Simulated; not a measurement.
## GeSb4Te7 (P-3m1): the gap under strain at three levels

Aim: how the gap of GeSb4Te7 (P-3m1) follows strain, by a semilocal functional, a hybrid and G0W0.

Calculated with an electronic-structure code; a semilocal functional, HSE06 and G0W0, plane waves, PAW.

**1. The structure**

Symmetry: P-3m1, No. 164, trigonal system. Conventional cell: a = 4.289 Å, b = 4.289 Å, c = 24.638 Å, α = 90.00°, β = 90.00°, γ = 120.00°. Nearest to Ge lie 6 Te at 3.00 Å. Sb has 6 Te at 3.01 to 3.18 Å nearest. Nearest to Sb lie 6 Te at 3.00 to 3.19 Å. Nearest to Te lie 3 Sb at 3.01 Å. Nearest to Te lie 3 Sb at 3.00 Å. Te has 3 Ge at 3.00 Å and 3 Sb at 3.19 Å nearest. Farther neighbours and most contacts between anions are not listed.

The start is the Materials Project's (PBE, PBE+U or r2SCAN) relaxed structure. Spin-orbit coupling is left out unless a step names it.

**2. Unstrained: relaxing the ions**

A relaxation at this level of theory: leftover forces would pass straight into the levels.

This step: DFT, PBE, plane waves, PAW; PAW set soft_1.

File input.yaml:

```yaml
crystal:
  lattice:
    - [4.2893002584, 0.0, 0.0]
    - [-2.1446501292, 3.7146429882, 0.0]
    - [0.0, 0.0, 24.63777845]
  atoms:
    - { symbol: Ge, position: [0.0, 0.0, 0.5] }
    - { symbol: Sb, position: [0.66666667, 0.33333333, 0.91889862] }
    - { symbol: Sb, position: [0.33333333, 0.66666667, 0.3497515] }
    - { symbol: Sb, position: [0.33333333, 0.66666667, 0.08110138] }
    - { symbol: Sb, position: [0.66666667, 0.33333333, 0.6502485] }
    - { symbol: Te, position: [0.33333333, 0.66666667, 0.84973187] }
    - { symbol: Te, position: [0.66666667, 0.33333333, 0.15026813] }
    - { symbol: Te, position: [0.0, 0.0, 0.71897829] }
    - { symbol: Te, position: [0.66666667, 0.33333333, 0.4313943] }
    - { symbol: Te, position: [0.33333333, 0.66666667, 0.5686057] }
    - { symbol: Te, position: [0.0, 0.0, 0.0] }
    - { symbol: Te, position: [0.0, 0.0, 0.28102171] }
kpoints:
  mp_grid: { grid: [6, 6, 2] }
hamiltonian:
  xc: pbe
  pseudopotentials: { kind: paw, paw: { folder: soft_1 } }
scf:
  occupations: { method: fermi_dirac, width: 0.02 }
relax:
  f_tol: 0.01
```

Run with:

```bash
dft run input.yaml --threads 2 --pin off --max-ram 92160MiB --backend cuda --events-out ev --progress --plain --runs-dir out --devices 1 --max-vram 13GiB
```

Numbers of over 12 decimals in the logs are rounded to 6 here.

Log:

```text
GPUs: using 1 of 1 available (devices: 1).
Engine: dft, x86_64-unknown-linux-gnu
Pseudopotentials: kind: paw
Pseudopotential: Ge, paw, valence charge 14, recommended cutoff 420 eV (normal), soft_1/Ge.paw
Pseudopotential: Sb, paw, valence charge 15, recommended cutoff 420 eV (normal), soft_1/Sb.paw
Pseudopotential: Te, paw, valence charge 16, recommended cutoff 420 eV (normal), soft_1/Te.paw
Functional definition: PBE
  parameter kappa = 0.804
  parameter beta = 0.066725
  exchange = pbe_x(kappa = kappa, mu = beta*pi^2/3)
  correlation = pbe_c(beta = beta)
device memory: the entry about to start is reckoned to put 4.1 GiB on a device that reports 38.8 GiB free (of which the cap on the GPU budget leaves the run 13.0 GiB)
GPU FFT provider: cuFFT
GPU libraries: cuBLAS 13.8.2, cuFFT 12.4.0, cuSOLVER 12.3.4
Crystal: 12 atoms, lattice volume = 392.559 Å³
Basis set: ecut = 420 eV, 7661 PW (Γ), exchange–correlation on 60×60×360 points (8 copies of the dense FFT grid, shifted against one another)
Bands: 112, of which v1, the nominal top of the filled ones, is band 93 counted from 1 (92 counted from 0)
Symmetry: 12 space group operations
Space group: P-3m1 (ITA 164), of the structure as read, at distance tolerance 7.3e-5 Å
k-points: 14 of 72
Non-local potential: Ge, projectors of the file, l = 0: 2, l = 1: 2, l = 2: 3, l = 3: 1
Non-local potential: Sb, projectors of the file, l = 0: 2, l = 1: 2, l = 2: 2, l = 3: 1
Non-local potential: Te, projectors of the file, l = 0: 2, l = 1: 2, l = 2: 2, l = 3: 1
PAW form: soft (Blöchl's): semilocal exchange-correlation on the pseudo side does not see the compensation charge
PAW one-centre angular grid: Ge, 590 points (default); XC on 64 Gauss nodes
PAW one-centre angular grid: Sb, 590 points (default); XC on 64 Gauss nodes
PAW one-centre angular grid: Te, 590 points (default); XC on 64 Gauss nodes
Initial density: superposition of atomic densities (chi_scale 0.1, normalization cell, long waves kept (reshape's long-wave potential 0.30 eV rms))
Initial wavefunctions: pseudopotential atomic-orbital guess
GPU buffer pool allocated for 162000 grid points (all kernels)
GPU transforms: local potential and band sums: pruned to the plane-wave sphere, on 30×30×180
Functional: x = pbe(κ = 0.804, μ = 0.219515), c = pbe(β = 0.066725)
SCF iter   1: F=—  HF=-79095.569787 eV  |F-HF|=—  |Δ(HF+E_count)|=         —  Δρ=1.50e-2  dr2=5.99e0  ethr=3.10e-3  ⟨swp⟩=6.1  Hψ=5911  notcnv=0  defer=50
preconditioner: auto → LDOS  [insulator: Δε(μ)=0.083 eV  Ē_g=8.210 eV  σ=0.020 eV  W_gap=0.77  n_scr=96 (ndim 8)  ℏωp=15.2 eV  f_vac=0.023  D(μ)=0.28/eV (n_scr^D=2)  ε∞_Penn≈4.4  β→1.0]
[...]
SCF 1 converged in 9 iterations: F = -79095.139846 eV  dr2 = 1.66e-6
[...]
relax step   1: F+E_penalty+E_count = -79095.13984552 eV  Δ(F+E_penalty+E_count) = +0.000e0 eV  max|allowed force component| = 1.089e-1 eV/Å  Δτ_max = 0.0000 Å  (9 SCF iters, dr2 threshold 2.50e-6 eV, accepted)
[...]
relax step   2: F+E_penalty+E_count = -79095.13694731 eV  Δ(F+E_penalty+E_count) = +2.898e-3 eV  max|allowed force component| = 1.184e-1 eV/Å  Δτ_max = 0.0972 Å  (7 SCF iters, dr2 threshold 7.41e-7 eV, rejected (line search))
[...]
relax step   3: F+E_penalty+E_count = -79095.14526120 eV  Δ(F+E_penalty+E_count) = -5.416e-3 eV  max|allowed force component| = 3.196e-3 eV/Å  Δτ_max = 0.0428 Å  (8 SCF iters, accepted)
SCF converged after 8 iterations
Free energy (F): -79095.145261 eV
Harris-Foulkes:  -79095.145261 eV  (|F-HF|=1.20e-8)
Internal energy: -79095.145260 eV  (E = F + TS)
E sigma→0 (E₀):  -79095.145261 eV
Entropy (-TS):   -0.000001 eV (-0.000 meV/atom)
Fermi energy:    8.907985 eV
--- Per-component energies (eV) ---
  E_band       = -2738.759868
  E_kinetic    = 1936.897987
  E_local      = -21561.282029  (includes V_loc(G=0)·N_el)
  E_nonlocal   = 2223.394902
  E_hartree    = 10128.655004
  E_xc         = -1324.511529
  E_vxc        = -1140.482179  (∫ρ·V_xc dr)
  E_paw        = -52865.176333  (= ΣΔE_a)
  E_vpaw       = -4454.599638  (= ΣTr[D̂ρ^β])
  E_aug_tail   = 0.001186  (compensation charges beyond the density's cutoff)
  E_ewald      = -17633.124449
  E_smearing   = -0.000001  (= −TS)
  E_closure    = -0.000000  (closes the sum)
  Σ components = -79095.145261   (vs F -79095.145261, Δ=0.00e0)
--- Forces (eV/Å), atoms counted from 1 ---
  atom   1  Ge    -0.00000000    -0.00000000     0.00000000
  atom   2  Sb     0.00000000     0.00000000    -0.00064467
  atom   3  Sb     0.00000000     0.00000000     0.00136893
  atom   4  Sb     0.00000000    -0.00000000     0.00064467
  atom   5  Sb     0.00000000    -0.00000000    -0.00136893
  atom   6  Te     0.00000000    -0.00000000     0.00199235
  atom   7  Te     0.00000000     0.00000000    -0.00199235
  atom   8  Te     0.00000000     0.00000000    -0.00181057
  atom   9  Te    -0.00000000    -0.00000000    -0.00319650
  atom  10  Te    -0.00000000     0.00000000     0.00319650
  atom  11  Te     0.00000000     0.00000000     0.00000000
  atom  12  Te     0.00000000    -0.00000000     0.00181057
  max |Σ_I F_I| component: 1.62e-17 eV/Å
--- Relaxed structure (3 steps of the walk, 2 accepted, 0 SCFs on fresh bases) ---
  F+E_penalty+E_count = -79095.14526120 eV   max|allowed force component| = 3.196e-3 eV/Å
  atoms:
    - { symbol: Ge, position: [0, 0, 0.500000] }
    - { symbol: Sb, position: [0.666667, 0.333333, 0.918795] }
    - { symbol: Sb, position: [0.333333, 0.666667, 0.348719] }
    - { symbol: Sb, position: [0.333333, 0.666667, 0.081205] }
    - { symbol: Sb, position: [0.666667, 0.333333, 0.651281] }
    - { symbol: Te, position: [0.333333, 0.666667, 0.848904] }
    - { symbol: Te, position: [0.666667, 0.333333, 0.151096] }
    - { symbol: Te, position: [7.388678919636204e-19, 0, 0.720716] }
    - { symbol: Te, position: [0.666667, 0.333333, 0.431081] }
    - { symbol: Te, position: [0.333333, 0.666667, 0.568919] }
    - { symbol: Te, position: [0, 0, 0] }
    - { symbol: Te, position: [-7.388678919636205e-19, 0, 0.279284] }
```

The job ended after 6.5 s (1 × NVIDIA H100 80GB HBM3 (shared by 6 runs) with 2 threads of AMD EPYC 7R13 (Zen 3), shared host; peak memory 1 GiB; 8.2 s of CPU time).

Step by step:

```
step  energy less that of the first step (eV)  largest force component (eV/Å)
   1                                   0.0000                          0.1089
   2                                   0.0029                          0.1184
   3                                  -0.0054                          0.0032
```

Relaxation step 2 was tried and not accepted.

The run keeps the 12 symmetry operations that it works with, so distortions that break them were not tested.

The atoms that moved most (Å):

| atom | dx | dy | dz | length |
| --- | --- | --- | --- | --- |
| Te12 | 0.000 | 0.000 | -0.043 | 0.043 |
| Te8 | 0.000 | 0.000 | 0.043 | 0.043 |
| Sb3 | 0.000 | 0.000 | -0.025 | 0.025 |
| Sb5 | 0.000 | 0.000 | 0.025 | 0.025 |
| Te6 | 0.000 | 0.000 | -0.020 | 0.020 |
| Te7 | 0.000 | 0.000 | 0.020 | 0.020 |
| Te9 | 0.000 | 0.000 | -0.008 | 0.008 |
| Te10 | 0.000 | 0.000 | 0.008 | 0.008 |

The relaxed structure:

```cif
data_structure
_symmetry_space_group_name_H-M 'P 1'
_symmetry_Int_Tables_number 1
_cell_length_a 4.2893
_cell_length_b 4.2893
_cell_length_c 24.6378
_cell_angle_alpha 90.000
_cell_angle_beta 90.000
_cell_angle_gamma 120.000
_cell_volume 392.56
loop_
_atom_site_label
_atom_site_type_symbol
_atom_site_fract_x
_atom_site_fract_y
_atom_site_fract_z
_atom_site_occupancy
Ge1 Ge 0.00000 0.00000 0.50000 1
Sb2 Sb 0.66667 0.33333 0.91880 1
Sb3 Sb 0.33333 0.66667 0.34872 1
Sb4 Sb 0.33333 0.66667 0.08120 1
Sb5 Sb 0.66667 0.33333 0.65128 1
Te6 Te 0.33333 0.66667 0.84890 1
Te7 Te 0.66667 0.33333 0.15110 1
Te8 Te 0.00000 0.00000 0.72072 1
Te9 Te 0.66667 0.33333 0.43108 1
Te10 Te 0.33333 0.66667 0.56892 1
Te11 Te 0.00000 0.00000 0.00000 1
Te12 Te 0.00000 0.00000 0.27928 1
```

**3. Unstrained: PBE**

File input.yaml:

```yaml
crystal:
  lattice:
    - [4.2893002584, 0.0, 0.0]
    - [-2.1446501292, 3.7146429882, 0.0]
    - [0.0, 0.0, 24.63777845]
  atoms:
    - { symbol: Ge, position: [0.0, 0.0, 0.5] }
    - { symbol: Sb, position: [0.6666666667, 0.3333333333, 0.9187950871] }
    - { symbol: Sb, position: [0.3333333333, 0.6666666667, 0.3487185384] }
    - { symbol: Sb, position: [0.3333333333, 0.6666666667, 0.0812049129] }
    - { symbol: Sb, position: [0.6666666667, 0.3333333333, 0.6512814616] }
    - { symbol: Te, position: [0.3333333333, 0.6666666667, 0.8489039437] }
    - { symbol: Te, position: [0.6666666667, 0.3333333333, 0.1510960563] }
    - { symbol: Te, position: [0.0, 0.0, 0.7207162218] }
    - { symbol: Te, position: [0.6666666667, 0.3333333333, 0.4310805207] }
    - { symbol: Te, position: [0.3333333333, 0.6666666667, 0.5689194793] }
    - { symbol: Te, position: [0.0, 0.0, 0.0] }
    - { symbol: Te, position: [0.0, 0.0, 0.2792837782] }
kpoints:
  mp_grid: { grid: [6, 6, 2] }
  band_path:
    path:
      - [0.0, 0.0, 0.0]
      - [0.5, 0.0, 0.0]
      - [0.33333333, 0.33333333, 0.0]
      - [0.0, 0.0, 0.5]
      - [0.5, 0.0, 0.5]
      - [0.33333333, 0.33333333, 0.5]
    npoints: 1
hamiltonian:
  xc: pbe
  pseudopotentials: { kind: paw, paw: { folder: soft_1 } }
scf:
  occupations: { method: fermi_dirac, width: 0.02 }
  n_extra_bands: 8
output:
  eigenvalues: true
  forces: true
  stress: true
```

Log:

```text
[...]
GPUs: using 1 of 1 available (devices: 1).
[...]
GPU FFT provider: cuFFT
GPU libraries: cuBLAS 13.8.2, cuFFT 12.4.0, cuSOLVER 12.3.4
Crystal: 12 atoms, lattice volume = 392.559 Å³
Basis set: ecut = 420 eV, 7661 PW (Γ), exchange–correlation on 60×60×360 points (8 copies of the dense FFT grid, shifted against one another)
Bands: 101, of which v1, the nominal top of the filled ones, is band 93 counted from 1 (92 counted from 0)
Symmetry: 12 space group operations
[...]
k-points: 14 of 72
[...]
GPU buffer pool allocated for 162000 grid points (all kernels)
[...]
SCF iter   1: F=—  HF=-79095.584995 eV  |F-HF|=—  |Δ(HF+E_count)|=         —  Δρ=1.50e-2  dr2=6.26e0  ethr=3.10e-3  ⟨swp⟩=6.1  Hψ=5551  notcnv=0
[...]
SCF iter  11: F=-79095.145261 eV  HF=-79095.145261 eV  |F-HF|=3.45e-8  |Δ(HF+E_count)|=   4.39e-7  Δρ=2.40e-6  dr2=6.71e-8  ethr=5.38e-11  ⟨swp⟩=11.1  Hψ=6936  notcnv=0
SCF 1 converged in 11 iterations: F = -79095.145261 eV  dr2 = 6.71e-8
[...]
NSCF: frozen V_eff on 6 k-points
SCF converged after 11 iterations
Free energy (F): -79095.145261 eV
[...]
Internal energy: -79095.145260 eV  (E = F + TS)
E sigma→0 (E₀):  -79095.145261 eV
Entropy (-TS):   -0.000001 eV (-0.000 meV/atom)
Fermi energy:    8.907983 eV
[...]
--- Forces (eV/Å), atoms counted from 1 ---
  atom   1  Ge     0.00000000    -0.00000000     0.00000000
  atom   2  Sb     0.00000000     0.00000000    -0.00066856
  atom   3  Sb    -0.00000000     0.00000000     0.00130274
  atom   4  Sb     0.00000000     0.00000000     0.00066856
  atom   5  Sb     0.00000000    -0.00000000    -0.00130274
  atom   6  Te     0.00000000    -0.00000000     0.00201163
  atom   7  Te    -0.00000000     0.00000000    -0.00201163
  atom   8  Te     0.00000000     0.00000000    -0.00183561
  atom   9  Te    -0.00000000    -0.00000000    -0.00316689
  atom  10  Te    -0.00000000     0.00000000     0.00316689
  atom  11  Te     0.00000000     0.00000000     0.00000000
  atom  12  Te     0.00000000    -0.00000000     0.00183561
  max |Σ_I F_I| component: 1.16e-18 eV/Å
--- Stress (GPa, compression-positive) ---
        0.535795       0.000000       0.000000
        0.000000       0.535795       0.000000
        0.000000       0.000000       0.193679
  P = ⅓ Tr σ = 0.4218 GPa (4.218 kbar)
--- Band table (eV; the first three rows and the last of 14) ---
  k-point 0: bands = [... 89 lower, 7.6633, 7.6633, 8.4374, 8.6174, 9.2262, 9.2673, 9.3350, 9.3350, ... 4 higher]
  k-point 1: bands = [... 89 lower, 7.6795, 7.8377, 8.3393, 8.7167, 9.0992, 9.2861, 9.2861, 9.3665, ... 4 higher]
  k-point 2: bands = [... 89 lower, 7.8003, 8.1105, 8.2249, 8.5325, 9.4133, 9.6475, 9.7821, 9.7851, ... 4 higher]
  k-point 13: bands = [... 89 lower, 7.3315, 7.9545, 7.9545, 7.9903, 9.6108, 9.8546, 9.8546, 10.5933, ... 4 higher]
```

Elapsed: 5.7 s, on 1 × NVIDIA H100 80GB HBM3 (shared by 6 runs) with 2 threads; peak memory 1.1 GiB.

The column dr2 measures how far the density is from self-consistency, as an energy; F and HF (Harris–Foulkes) agree once it is small.

This step gave:

- pressure: 0.4218 GPa
- gap: 0.3826 eV
- valence top at: A
- conduction bottom at: A
- least direct gap: 0.3826 eV

The gap is direct, at (0.000, 0.000, 0.500).

**4. Unstrained: G0W0**

Now the one-shot GW correction: screening in the RPA, then the self-energy of the levels asked for. This step takes PAW set soft_1 files.

This step: G0W0 on PBE, plane waves, PAW; PAW set soft_1.

input.yaml, the sections that differ from step 3:

```yaml
kpoints:
  mp_grid: { grid: [6, 6, 1] }
scf:
  occupations: { method: fixed }
gw:
  n_empty_bands: 1028
  ecut_chi: 110.0
  qp_bands: [v4, c4]
  qp_kpoints: band_edges
  screening: { model: contour_deformation }
# crystal, hamiltonian: as in step 3
# output: removed
```

Log:

```text
GPUs: using 1 of 1 available (devices: 1).
[...]
GPU FFT provider: cuFFT
GPU libraries: cuBLAS 13.8.2, cuFFT 12.4.0, cuSOLVER 12.3.4
Crystal: 12 atoms, lattice volume = 392.559 Å³
Basis set: ecut = 420 eV, 7661 PW (Γ)
Bands: 112, of which v1, the nominal top of the filled ones, is band 93 counted from 1 (92 counted from 0)
Symmetry: 12 space group operations
[...]
k-points: 7 of 36
[...]
GPU buffer pool allocated for 162000 grid points (all kernels)
[...]
SCF iter   1: F=—  HF=-79095.604202 eV  |F-HF|=—  |Δ(HF+E_count)|=         —  Δρ=1.50e-2  dr2=6.43e0  ethr=3.10e-3  ⟨swp⟩=5.0  Hψ=2516  notcnv=0  defer=115
[...]
SCF iter  13: F=-79095.158574 eV  HF=-79095.158574 eV  |F-HF|=4.19e-9  |Δ(HF+E_count)|=   6.78e-9  Δρ=7.01e-7  dr2=1.25e-8  ethr=5.38e-11  ⟨swp⟩=1.1  Hψ=1609  notcnv=0
SCF 1 converged in 13 iterations: F = -79095.158574 eV  dr2 = 1.25e-8
[...]
G₀W₀ screening: q 1/7
[... further progress lines ...]
[...]
SCF converged after 13 iterations
Free energy (F): -79095.158574 eV
[...]
Internal energy: -79095.158574 eV  (E = F + TS)
E sigma→0 (E₀):  -79095.158574 eV
Fermi energy:    8.616286 eV
[...]
--- Band table (eV; the first three rows and the last of 7) ---
  k-point 0: bands = [... 89 lower, 7.6582, 7.6582, 8.4368, 8.6163, 9.2228, 9.2700, 9.3381, 9.3381, ... 15 higher]
  k-point 1: bands = [... 89 lower, 7.7992, 8.1099, 8.2263, 8.5308, 9.4124, 9.6495, 9.7794, 9.7852, ... 15 higher]
  k-point 2: bands = [... 89 lower, 7.4891, 7.6038, 7.8090, 8.2933, 9.4484, 9.7762, 9.8099, 9.8788, ... 15 higher]
  k-point 6: bands = [... 89 lower, 7.5899, 7.6988, 7.6988, 7.8634, 9.9182, 10.1469, 10.1469, 10.1759, ... 15 higher]
--- G₀W₀: contour deformation, 7 samples at zero and on the imaginary axis and 1 off it, 36 q-points, 1028 empty bands' worth ---
  eigenvalues of the whole cell's RPA ε∞ on this k-mesh (on a slab, of 1 + 4πα/V) = 22.5906, 34.3819, 34.3819; static W/v taken at q = 0 is 0.032803
  gw.qp_kpoints: band_edges: 7 of 7 stored k-points solved, in 1 pass; an edge of the gap read off the rows below is read off those points alone
    ik  band        ε_KS         Σx   Σc(E_QP)       V_xc       Z   E_QP_lin       E_QP  E_QP is
     0    90      7.6582   -15.1263     1.0617   -13.7337  0.7293     7.3239     7.3273  root
     0    91      7.6582   -15.1263     1.0617   -13.7337  0.7293     7.3239     7.3273  root
     0    92      8.4368   -14.0144    -0.2184   -14.0304  0.7493     8.2337     8.2344  root
     0    93      8.6163   -14.1292    -0.2084   -14.1168  0.7473     8.3948     8.3954  root
     0    94      9.2228   -10.2178    -3.0181   -13.1812  0.7546     9.1681     9.1680  root
     0    95      9.2700    -9.6926    -3.1734   -12.8039  0.7562     9.2079     9.2078  root
     0    96      9.3381    -9.9648    -2.9085   -12.7762  0.7466     9.2412     9.2410  root
     0    97      9.3381    -9.9648    -2.9085   -12.7762  0.7466     9.2412     9.2410  root
[...]
6    94      9.9182    -9.7210    -3.3279   -12.9915  0.7428     9.8608     9.8607  root
     6    95     10.1469    -9.8120    -3.4481   -13.2111  0.7387    10.0980    10.0979  root
     6    96     10.1469    -9.8120    -3.4481   -13.2111  0.7387    10.0980    10.0979  root
     6    97     10.1759    -9.8320    -3.3651   -13.1281  0.7381    10.1069    10.1068  root
```

The job ended after 92 s (1 × NVIDIA H100 80GB HBM3 (shared by 6 runs) with 2 threads; peak memory 3.5 GiB; 2.5 min of CPU time).

Numbers from this step:

* bands summed: 1121
* RPA ε∞ on this mesh (eigenvalues): 22.59, 34.38, 34.38
* plane waves in the screening matrix: 1039
* q-points in the mesh: 36
* G0W0 gap on the mesh: 0.7726 eV
* k of the valence top: 0, 0, 0
* k of the conduction bottom: 0, 0, 0
* starting gap on the mesh: 0.6065 eV
* Z at the valence top: 0.7473
* Z at the conduction bottom: 0.7546
* least direct G0W0 gap on the computed points: 0.7726 eV

The gap on the mesh goes from 0.61 eV to 0.77 eV, a correction of +0.17 eV. Between the two edge states, bare exchange in place of the xc potential would open the gap by 2.98 eV, and correlation takes back 2.81 eV. The start differs from the 0.38 eV found before because this mesh misses an edge.

[end of part 1 of 4]

[Paths, hosts, dates, memory and timing lines, banners, echoed tables and standing remarks are left out of the program output.]

[Logs are printed without paths, hosts, clocks, repeated set-up lines and the standing remarks that a program may print on its own settings, such as how far it seeks lower states.]

[Runs of the session that timed out or met a known fault of the program may be left out.]

[Cells called generated may have been cut or substituted from an entry of the Crystallography Open Database or the Materials Project.]

[Hosts, paths, dates, database ids (printed as entryN), source tags and the programs' standing remarks are cut or masked in the printed files.]
